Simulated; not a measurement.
# How well the gap of InSe (R3m) can be computed, part 2 of 3

The study climbs from cheap functionals to G0W0 on InSe (R3m) and then asks what each convergence step is worth.

Density functionals, hybrids, G0W0, plane waves, PAW. Known limits of the many-body steps: not at the basis limit; screening runs away on this mesh; no spin-orbit coupling.

So far. Step 5 (HSE06): The gap stands +0.31 eV against r2SCAN. Step 6 (PBE0): The gap stands +0.90 eV against r2SCAN.

In doubt: masses and optical values from hybrid runs of this build are listed as unsure (step 11), which bears on the screening that GW takes from such a start.

## (7) Dielectric tensor

ε∞ sets how strongly the crystal screens. Perturbation theory gives it with local fields and without a sum over empty bands.

This step: dielectric response by perturbation theory, r2SCAN, plane waves, PAW.

input.yaml

```yaml
crystal:
  lattice:
    - [2.0, 1.1547005384, 8.3166666667]
    - [-2.0, 1.1547005384, 8.3166666667]
    - [0.0, -2.3094010768, 8.3166666667]
  atoms:
    - { symbol: In, position: [0.0, 0.0, 0.0] }
    - { symbol: In, position: [0.1122, 0.1122, 0.1122] }
    - { symbol: Se, position: [0.6155, 0.6155, 0.6155] }
    - { symbol: Se, position: [0.83, 0.83, 0.83] }
kpoints:
  mp_grid: { grid: [6, 6, 6] }
hamiltonian:
  xc: r2scan
scf:
  occupations: { method: fixed }
dielectric: {}
```

Command:

```
> dft run input.yaml --threads 3 --pin off --max-ram 92160MiB --backend cuda --events-out ev --progress --plain --runs-dir out --devices 1 --max-vram 13GiB
```

Numbers of over 12 decimals in the logs are rounded to 6 here.

Output:

```text
GPUs: using 1 of 1 available (devices: 1).
[...]
GPU FFT provider: cuFFT
GPU libraries: cuBLAS 13.8.2, cuFFT 12.4.0, cuSOLVER 12.3.4
Crystal: 4 atoms, lattice volume = 115.239 Å³
Basis set: ecut = 500 eV, 2947 PW (Γ), exchange–correlation on 256×256×256 points (64 copies of the dense FFT grid, shifted against one another)
Bands: 35, of which v1, the nominal top of the filled ones, is band 29 counted from 1 (28 counted from 0)
Symmetry: 6 space group operations
k-points: 68 of 216 (irreducible under 2 space group operations, time reversal used)
[...]
GPU buffer pool allocated for 262144 grid points (all kernels)
[...]
SCF iter   1: F=—  HF=-22182.563469 eV  |F-HF|=—  |Δ(HF+E_count)|=         —  Δρ=6.08e-3  dr2=3.28e-2  dr2_τ=1.57e-2  ethr=1.77e-3  ⟨swp⟩=5.0  Hψ=8530  notcnv=0  defer=272
[...]
SCF iter  10: F=-22182.576767 eV  HF=-22182.576767 eV  |F-HF|=1.82e-11  |Δ(HF+E_count)|=  1.31e-10  Δρ=7.72e-8  dr2=9.90e-12  dr2_τ=3.68e-13  ethr=1.00e-12  ⟨swp⟩=8.8  Hψ=8055  notcnv=0
SCF 1 converged in 10 iterations: F = -22182.576767 eV  dr2 = 9.90e-12
[...]
the response reads at least the filled bands of the reference SCF and the lowest empty band at each k-point, and that SCF's band table does not vouch for those bands. The notice of the band table in this run's record says why
[...]
SCF 1 converged in 4 iterations: F = -22182.524943 eV  dr2 = 7.20e-8
[...]
SCF converged after 10 iterations
Free energy (F): -22182.576767 eV
[...]
Internal energy: -22182.576767 eV  (E = F + TS)
E sigma→0 (E₀):  -22182.576767 eV
Fermi energy:    7.287918 eV
[...]
--- Band table (eV; the first three rows and the last of 68) ---
  k-point 0: bands = [... 25 lower, 5.8523, 5.8523, 5.9848, 5.9848, 9.3933, 9.8465, 11.9686, 11.9686, ... 2 higher]
  k-point 1: bands = [... 25 lower, 5.3801, 5.5220, 5.7044, 6.1544, 9.7617, 10.3717, 11.3957, 12.1916, ... 2 higher]
  k-point 2: bands = [... 25 lower, 5.0040, 5.1204, 5.1848, 5.9847, 9.0506, 9.6476, 11.3937, 11.9138, ... 2 higher]
  k-point 67: bands = [... 25 lower, 5.7809, 6.0642, 6.0642, 7.2879, 8.1047, 9.8974, 11.8717, 11.8717, ... 2 higher]
--- Dielectric response (ions clamped): 3 representative field directions + reference, inside a basis on a mesh of 1000 k-points (Σ response iterations 21) ---
  ε∞ (high-frequency dielectric tensor):
        7.502636     0.000000     0.000000
        0.000000     7.502636     0.000000
        0.000000     0.000000     7.608616
  Born effective charges Z* (e; rows j = field, columns β = displacement):
    site 0:
         2.37182    0.00000    0.00000
         0.00000    2.37182   -0.00000
         0.00000   -0.00000    1.27769
    site 1:
         2.41898    0.00000    0.00000
         0.00000    2.41898   -0.00000
[...]
site 2:
[...]
-0.00000    0.00000   -1.28965
    site 3:
        -2.37916   -0.00000   -0.00000
        -0.00000   -2.37916    0.00000
        -0.00000    0.00000   -1.21799
  Z* charge neutrality: 1.585e-2 e pre-enforcement
  solved inside a basis spanned on kpoints, on 10×10×10 k-points transformed towards the longest dipole: ε∞ is read to err by 4.4e-2, Z* by 2.5e-2 e (field_mesh: kpoints solves on kpoints); Z* is corrected for what the basis lacks
```

Run time: 3.1 min. Hardware: 1 × NVIDIA H100 80GB HBM3 (shared by 6 runs) with 3 threads of AMD EPYC 7R13 (Zen 3), shared host; peak memory 5.7 GiB; 7.1 min of CPU time.

This step gave:

- stated error of ε∞: 0.044

One over ε∞ averages 0.13, under the quarter of exact exchange in PBE0, which by this rule of thumb may open the gap too far.

High-frequency dielectric tensor:

```
7.50 0.00 0.00
0.00 7.50 0.00
0.00 0.00 7.61
```

## (8) G0W0, 4×4×4 mesh, 121 empty bands, screening to 60 eV

Now the one-shot GW correction: screening in the RPA, then the self-energy of the levels asked for.

This step: G0W0 on r2SCAN, plane waves, PAW.

input.yaml, the sections that differ from step 7:

```yaml
kpoints:
  mp_grid: { grid: [4, 4, 4] }
gw:
  n_empty_bands: 121
  ecut_chi: 60
  qp_bands: [v2, c2]
  qp_kpoints: band_edges
  screening: { model: contour_deformation }
# crystal, hamiltonian, scf: as in step 7
# dielectric: removed
```

Output:

```text
GPUs: using 1 of 1 available (devices: 1).
[...]
GPU FFT provider: cuFFT
GPU libraries: cuBLAS 13.8.2, cuFFT 12.4.0, cuSOLVER 12.3.4
Crystal: 4 atoms, lattice volume = 115.239 Å³
Basis set: ecut = 500 eV, 2947 PW (Γ), exchange–correlation on 256×256×256 points (64 copies of the dense FFT grid, shifted against one another)
Bands: 35, of which v1, the nominal top of the filled ones, is band 29 counted from 1 (28 counted from 0)
[...]
11    31     10.1893   -10.4476    -3.5618   -14.6529  0.7769    10.8557    10.8328  root ?
    12    28      6.0794   -18.3155     2.1175   -16.1868  0.7652     6.0682     6.0682  root
    12    29      7.2987   -16.3246     1.1969   -15.1216  0.7803     7.2926     7.2926  root
    12    30      8.1124   -10.2526    -2.9996   -13.7012  0.8006     8.5654     8.5614  root
    12    31      9.9053    -8.0969    -3.7515   -12.2493  0.7926    10.3106    10.3061  root
[key lines of the parts left out:]
SCF converged after 7 iterations
Free energy (F): -22182.516963 eV
Fermi energy:    7.298662 eV
```

The job ended after 23 s (1 × NVIDIA H100 80GB HBM3 (shared by 6 runs) with 3 threads; peak memory 1.9 GiB).

This step gave:

| Item | Value |
| --- | --- |
| bands summed | 150 |
| RPA ε∞ on this mesh (eigenvalues) | 8.156, 8.156, 12.30 |
| plane waves in the screening matrix | 137 |
| G0W0 gap on the mesh | 1.269 eV |
| k of the valence top | -0.5, -0.5, -0.5 |
| k of the conduction bottom | -0.5, -0.5, -0.5 |
| starting gap on the mesh | 0.8137 eV |
| least direct G0W0 gap on the computed points | 1.269 eV |

The gap on the mesh goes from 0.81 eV to 1.27 eV, a correction of +0.46 eV. Between the two edge states, bare exchange in place of the xc potential would open the gap by 4.65 eV, and correlation takes back 4.20 eV.

## (9) G0W0, 4×4×4 mesh, 343 empty bands, screening to 120 eV

Bands and screening cutoff are moved together, since each hides the error of the other.

Changes to input.yaml since step 8:

```diff
@@ -17,4 +17,4 @@
 gw:
-  n_empty_bands: 121
-  ecut_chi: 60
+  n_empty_bands: 343
+  ecut_chi: 120
   qp_bands: [v2, c2]
```

Output:

```text
GPUs: using 1 of 1 available (devices: 1).
[...]
GPU FFT provider: cuFFT
GPU libraries: cuBLAS 13.8.2, cuFFT 12.4.0, cuSOLVER 12.3.4
Crystal: 4 atoms, lattice volume = 115.239 Å³
Basis set: ecut = 500 eV, 2947 PW (Γ), exchange–correlation on 256×256×256 points (64 copies of the dense FFT grid, shifted against one another)
Bands: 35, of which v1, the nominal top of the filled ones, is band 29 counted from 1 (28 counted from 0)
[...]
3    31      9.7898    -8.0911    -3.7940   -12.0357  0.7867     9.9408     9.9403  root
[...]
12    28      6.0794   -18.3155     1.7434   -16.1868  0.7614     5.6901     5.6941  root
    12    29      7.2987   -16.3246     0.8341   -15.1216  0.7766     6.9273     6.9297  root
    12    30      8.1124   -10.2526    -3.3261   -13.7012  0.7983     8.2351     8.2349  root
    12    31      9.9053    -8.0969    -4.0231   -12.2493  0.7909    10.0350    10.0346  root
[key lines of the parts left out:]
SCF converged after 7 iterations
Free energy (F): -22182.516963 eV
Fermi energy:    7.298662 eV
```

Wall time 46 s (1 × NVIDIA H100 80GB HBM3 (shared by 6 runs) with 3 threads); peak memory 2.3 GiB; 76 s of CPU time.

This step gave:

```
bands summed                                 : 372
RPA ε∞ on this mesh (eigenvalues)            : 8.106, 8.106, 12.29
plane waves in the screening matrix          : 363
G0W0 gap on the mesh                         : 1.305 eV
k of the valence top                         : -0.5, -0.5, -0.5
k of the conduction bottom                   : -0.5, -0.5, -0.5
starting gap on the mesh                     : 0.8137 eV
least direct G0W0 gap on the computed points : 1.305 eV
```

Against the run with 4×4×4 mesh, 121 empty bands, screening to 60 eV, the gap moves by +0.04 eV.

## (10) G0W0, 4×4×4 mesh, 740 empty bands, screening to 200 eV

Changes to input.yaml since step 9:

```diff
@@ -17,4 +17,4 @@
 gw:
-  n_empty_bands: 343
-  ecut_chi: 120
+  n_empty_bands: 740
+  ecut_chi: 200.0
   qp_bands: [v2, c2]
```

Output:

```text
GPUs: using 1 of 1 available (devices: 1).
[...]
GPU FFT provider: cuFFT
GPU libraries: cuBLAS 13.8.2, cuFFT 12.4.0, cuSOLVER 12.3.4
Crystal: 4 atoms, lattice volume = 115.239 Å³
Basis set: ecut = 500 eV, 2947 PW (Γ), exchange–correlation on 256×256×256 points (64 copies of the dense FFT grid, shifted against one another)
Bands: 35, of which v1, the nominal top of the filled ones, is band 29 counted from 1 (28 counted from 0)
Symmetry: 6 space group operations
[...]
k-points: 13 of 64 (time reversal used)
[...]
GPU buffer pool allocated for 262144 grid points (all kernels)
[...]
SCF iter   1: F=—  HF=-22182.504228 eV  |F-HF|=—  |Δ(HF+E_count)|=         —  Δρ=6.27e-3  dr2=3.95e-2  dr2_τ=1.63e-2  ethr=1.77e-3  ⟨swp⟩=5.0  Hψ=1632  notcnv=0  defer=52
[...]
SCF iter   7: F=-22182.516963 eV  HF=-22182.516963 eV  |F-HF|=1.94e-8  |Δ(HF+E_count)|=   2.27e-7  Δρ=4.98e-6  dr2=3.98e-8  dr2_τ=2.19e-9  ethr=1.72e-10  ⟨swp⟩=9.6  Hψ=1767  notcnv=0
SCF 1 converged in 7 iterations: F = -22182.516963 eV  dr2 = 3.98e-8
[...]
G₀W₀ screening: q 1/13
[... further progress lines ...]
[...]
SCF converged after 7 iterations
Free energy (F): -22182.516963 eV
[...]
Internal energy: -22182.516963 eV  (E = F + TS)
E sigma→0 (E₀):  -22182.516963 eV
Fermi energy:    7.298662 eV
[...]
--- Band table (eV; the first three rows and the last of 13) ---
  k-point 0: bands = [... 25 lower, 5.8676, 5.8676, 5.9996, 5.9996, 9.4032, 9.8540, 11.9696, 11.9696, ... 2 higher]
  k-point 1: bands = [... 25 lower, 5.2185, 5.2604, 5.4498, 6.1994, 9.5778, 9.7996, 11.6964, 11.9465, ... 2 higher]
  k-point 2: bands = [... 25 lower, 4.7734, 4.8005, 4.9602, 5.5381, 8.6967, 9.5902, 11.2931, 11.6532, ... 2 higher]
  k-point 12: bands = [... 25 lower, 5.7957, 6.0794, 6.0794, 7.2987, 8.1124, 9.9053, 11.8729, 11.8729, ... 2 higher]
[...]
2    28      4.9602   -17.2612     1.8590   -14.8125  0.7495     4.3535     4.3706  root
     2    29      5.5381   -15.6663     1.3367   -13.7344  0.7612     4.9269     4.9430  root
     2    30      8.6967    -7.7650    -3.4902   -11.2166  0.7978     8.6581     8.6581  root
     2    31      9.5902    -9.6654    -3.9724   -13.7165  0.7802     9.6690     9.6688  root
     3    28      5.5541   -17.8869     1.6968   -15.6151  0.7568     4.9649     4.9793  root
     3    29      6.4359   -16.0662     1.0876   -14.4032  0.7689     5.8471     5.8605  root
     3    30      9.3994    -9.3632    -3.8329   -13.2453  0.7894     9.4486     9.4486  root
     3    31      9.7898    -8.0911    -3.9115   -12.0357  0.7866     9.8229     9.8228  root
     5    28      5.3666   -17.1630     1.8163   -14.7832  0.7442     4.7888     4.8031  root
     5    29      5.9516   -15.7351     1.1617   -13.9753  0.7695     5.3381     5.3537  root
     5    30      9.5508    -8.5348    -3.7246   -12.2921  0.7889     9.5835     9.5835  root
     5    31     10.0015    -9.5221    -3.9169   -13.5153  0.7780    10.0780    10.0778  root
     6    28      5.1591   -17.6918     1.8209   -15.2812  0.7523     4.5533     4.5694  root
     6    29      5.6996   -15.3163     1.1904   -13.5235  0.7671     5.0813     5.0974  root
     6    30      8.7122    -8.7578    -3.6216   -12.3885  0.7972     8.7213     8.7213  root
     6    31      9.5511    -8.9101    -3.7829   -12.7167  0.7806     9.5748     9.5748  root
     9    28      5.0820   -17.5563     1.8406   -15.1259  0.7512     4.4757     4.4923  root
     9    29      5.5175   -15.0527     1.2210   -13.2293  0.7646     4.8975     4.9151  root
     9    30      9.0177    -8.1730    -3.5905   -11.7428  0.7916     8.9970     8.9970  root
     9    31      9.2195    -9.3734    -3.7734   -13.1923  0.7881     9.2650     9.2649  root
    10    28      5.5872   -17.9383     1.6884   -15.6754  0.7573     4.9985     5.0127  root
    10    29      6.6570   -16.2024     1.0137   -14.6275  0.7701     6.0843     6.0958  root
    10    30      9.5561   -10.3036    -3.9217   -14.3008  0.7835     9.6317     9.6316  root
    10    31      9.9965    -7.5337    -3.9313   -11.4833  0.7853    10.0148    10.0148  root
    11    28      4.5794   -15.9296     1.8913   -13.4437  0.7380     3.9653     3.9848  root ?
    11    29      5.6248   -15.6946     1.3651   -13.7323  0.7597     5.0104     5.0277  root
    11    30      9.3689    -7.3766    -3.5640   -10.9293  0.7928     9.3576     9.3576  root
    11    31     10.1893   -10.4476    -4.0794   -14.6529  0.7737    10.3156    10.3153  root
    12    28      6.0794   -18.3155     1.5753   -16.1868  0.7610     5.5143     5.5261  root
    12    29      7.2987   -16.3246     0.6757   -15.1216  0.7763     6.7638     6.7714  root
    12    30      8.1124   -10.2526    -3.4957   -13.7012  0.7980     8.0653     8.0653  root
    12    31      9.9053    -8.0969    -4.1484   -12.2493  0.7908     9.9093     9.9093  root
```

Elapsed: 86 s, on 1 × NVIDIA H100 80GB HBM3 (shared by 6 runs) with 3 threads; peak memory 3.5 GiB.

This step gave:

| Quantity | Value |
| --- | --- |
| bands summed | 769 |
| RPA ε∞ on this mesh (eigenvalues) | 8.108, 8.108, 12.29 |
| plane waves in the screening matrix | 721 |
| q-points in the mesh | 64 |
| G0W0 gap on the mesh | 1.294 eV |
| k of the valence top | -0.5, -0.5, -0.5 |
| k of the conduction bottom | -0.5, -0.5, -0.5 |
| starting gap on the mesh | 0.8137 eV |
| Z at the valence top | 0.7763 |
| Z at the conduction bottom | 0.7980 |
| least direct G0W0 gap on the computed points | 1.294 eV |

Against the run with 4×4×4 mesh, 343 empty bands, screening to 120 eV, the gap moves by −0.011 eV.

Limits: finite bands, cutoff and mesh; no spin-orbit coupling. v1 is the top filled band, c1 the lowest empty one. The levels before and after the correction (eV, zero at the valence-band top of each column):

|  | conduction bottom | valence top |
| --- | --- | --- |
| Kohn-Sham | 0.81 | 0.00 |
| G0W0 | 1.29 | 0.00 |

|  | level | occupation | energy (eV) |
| --- | --- | --- | --- |
| Kohn-Sham | (-0.5 -0.5 -0.5) v2 | 2 | -1.219 |
| Kohn-Sham | (-0.5 -0.5 -0.5) v1 | 2 | 0.000 |
| Kohn-Sham | (-0.5 -0.5 -0.5) c1 | 0 | 0.814 |
| Kohn-Sham | (-0.5 -0.5 -0.5) c2 | 0 | 2.607 |
| G0W0 | (-0.5 -0.5 -0.5) v2 | 2 | -1.245 |
| G0W0 | (-0.5 -0.5 -0.5) v1 | 2 | 0.000 |
| G0W0 | (-0.5 -0.5 -0.5) c1 | 0 | 1.294 |
| G0W0 | (-0.5 -0.5 -0.5) c2 | 0 | 3.138 |

How the two edges are built up, in eV (the quasiparticle level is the starting level plus Σx plus Σc less Vxc):

```csv
run,edge,start,Σx,Σc,Vxc,Z,QP
150 bands,valence top,7.30,-16.32,1.20,-15.12,0.78,7.29
150 bands,conduction bottom,8.11,-10.25,-3.00,-13.70,0.80,8.56
372 bands,valence top,7.30,-16.32,0.83,-15.12,0.78,6.93
372 bands,conduction bottom,8.11,-10.25,-3.33,-13.70,0.80,8.23
769 bands,valence top,7.30,-16.32,0.68,-15.12,0.78,6.77
769 bands,conduction bottom,8.11,-10.25,-3.50,-13.70,0.80,8.07
```

## (11) G0W0@HSE06, 4×4×4 mesh, 343 empty bands, screening to 120 eV

The same correction from a different start measures what one shot leaves open. Bands and cutoff differ from the step before, so it is read against an earlier run that matches them.

This step: G0W0 on HSE06, plane waves, PAW.

Changes to input.yaml since step 10:

```diff
@@ -13,3 +13,3 @@
 hamiltonian:
-  xc: r2scan
+  xc: hse06
 scf:
@@ -17,4 +17,4 @@
 gw:
-  n_empty_bands: 740
-  ecut_chi: 200.0
+  n_empty_bands: 343
+  ecut_chi: 120
   qp_bands: [v2, c2]
```

Output:

```text
GPUs: using 1 of 1 available (devices: 1).
[...]
GPU FFT provider: cuFFT
GPU libraries: cuBLAS 13.8.2, cuFFT 12.4.0, cuSOLVER 12.3.4
Crystal: 4 atoms, lattice volume = 115.239 Å³
Basis set: ecut = 420 eV, 2283 PW (Γ)
Bands: 35, of which v1, the nominal top of the filled ones, is band 29 counted from 1 (28 counted from 0)
Symmetry: 6 space group operations
[...]
k-points: 13 of 64 (time reversal used)
[...]
2    30      8.8218    -7.4743    -3.3512   -10.7995  0.8123     8.7958     8.7958  root
     2    31      9.8311    -9.3711    -3.7745   -13.2089  0.7979     9.8945     9.8944  root
[...]
12    28      5.8157   -18.1942     1.6306   -16.3017  0.7789     5.5529     5.5538  root
    12    29      7.1109   -16.2170     0.8085   -15.1136  0.7933     6.8154     6.8159  root
    12    30      8.2397    -9.9679    -3.3465   -13.3607  0.8129     8.2860     8.2860  root
    12    31     10.0496    -7.9787    -3.9461   -11.9724  0.8057    10.0973    10.0972  root
[key lines of the parts left out:]
Free energy (F): -22146.846244 eV
Fermi energy:    7.110869 eV
```

The job ended after 87 s (1 × NVIDIA H100 80GB HBM3 (shared by 6 runs) with 3 threads; peak memory 2.1 GiB).

This step gave:

```yaml
bands_summed: 372
rpa_eps_infinity_on_this_mesh_eigenvalues: 7.161, 7.161, 8.313
plane_waves_in_the_screening_matrix: 363
g0w0_gap_on_the_mesh: 1.470 eV
k_of_the_valence_top: -0.5, -0.5, -0.5
k_of_the_conduction_bottom: -0.5, -0.5, -0.5
starting_gap_on_the_mesh: 1.129 eV
least_direct_g0w0_gap_on_the_computed_points: 1.470 eV
```

Against the run with 4×4×4 mesh, 343 empty bands, screening to 120 eV on r2SCAN, the gap moves by +0.16 eV, while the start moved by +0.32 eV.

## (12) G0W0@r2SCAN, 4×4×4 mesh, 343 empty bands, screening to 120 eV, plasmon pole

A plasmon pole stands in for the full frequency dependence of the screening; this run shows what that costs in accuracy.

This step: G0W0 on r2SCAN, plane waves, PAW.

Changes to input.yaml since step 11:

```diff
@@ -13,3 +13,3 @@
 hamiltonian:
-  xc: hse06
+  xc: r2scan
 scf:
@@ -21,2 +21,2 @@
   qp_kpoints: band_edges
-  screening: { model: contour_deformation }
+  screening: { model: godby_needs }
```

Output:

```text
GPUs: using 1 of 1 available (devices: 1).
[...]
GPU FFT provider: cuFFT
GPU libraries: cuBLAS 13.8.2, cuFFT 12.4.0, cuSOLVER 12.3.4
Crystal: 4 atoms, lattice volume = 115.239 Å³
Basis set: ecut = 500 eV, 2947 PW (Γ), exchange–correlation on 256×256×256 points (64 copies of the dense FFT grid, shifted against one another)
Bands: 35, of which v1, the nominal top of the filled ones, is band 29 counted from 1 (28 counted from 0)
[...]
3    31      9.7898    -8.0911    -3.7682   -12.0357  0.8139     9.9664     9.9661  root
[...]
12    28      6.0794   -18.3155     1.7743   -16.1868  0.7926     5.7243     5.7250  root
    12    29      7.2987   -16.3246     0.8569   -15.1216  0.8000     6.9520     6.9525  root
    12    30      8.1124   -10.2526    -3.2717   -13.7012  0.8152     8.2894     8.2893  root
    12    31      9.9053    -8.0969    -4.0083   -12.2493  0.8164    10.0495    10.0494  root
[key lines of the parts left out:]
SCF converged after 7 iterations
Free energy (F): -22182.516963 eV
Fermi energy:    7.298662 eV
```

The job ended after 80 s (1 × NVIDIA H100 80GB HBM3 (shared by 6 runs) with 3 threads; peak memory 3 GiB; 3 min of CPU time).

This step gave:

```
bands summed                                 : 372
plasmon-pole fit frequency                   : 26.34 eV
RPA ε∞ on this mesh (eigenvalues)            : 8.106, 8.106, 12.29
plane waves in the screening matrix          : 363
G0W0 gap on the mesh                         : 1.337 eV
k of the valence top                         : -0.5, -0.5, -0.5
k of the conduction bottom                   : -0.5, -0.5, -0.5
starting gap on the mesh                     : 0.8137 eV
least direct G0W0 gap on the computed points : 1.337 eV
```

Against the run with 4×4×4 mesh, 343 empty bands, screening to 120 eV, the gap moves by +0.03 eV.

(Continued in part 3 of 3.)

[Paths, hosts, dates, memory and timing lines, banners, echoed tables and standing remarks are left out of the program output.]

[Logs are printed without paths, hosts, clocks, repeated set-up lines and the standing remarks that a program may print on its own settings, such as how far it seeks lower states.]

[Runs of the session that timed out or met a known fault of the program may be left out.]

[Cells called generated may have been cut or substituted from an entry of the Crystallography Open Database or the Materials Project.]

[Hosts, paths, dates, database ids (printed as entryN), source tags and the programs' standing remarks are cut or masked in the printed files.]
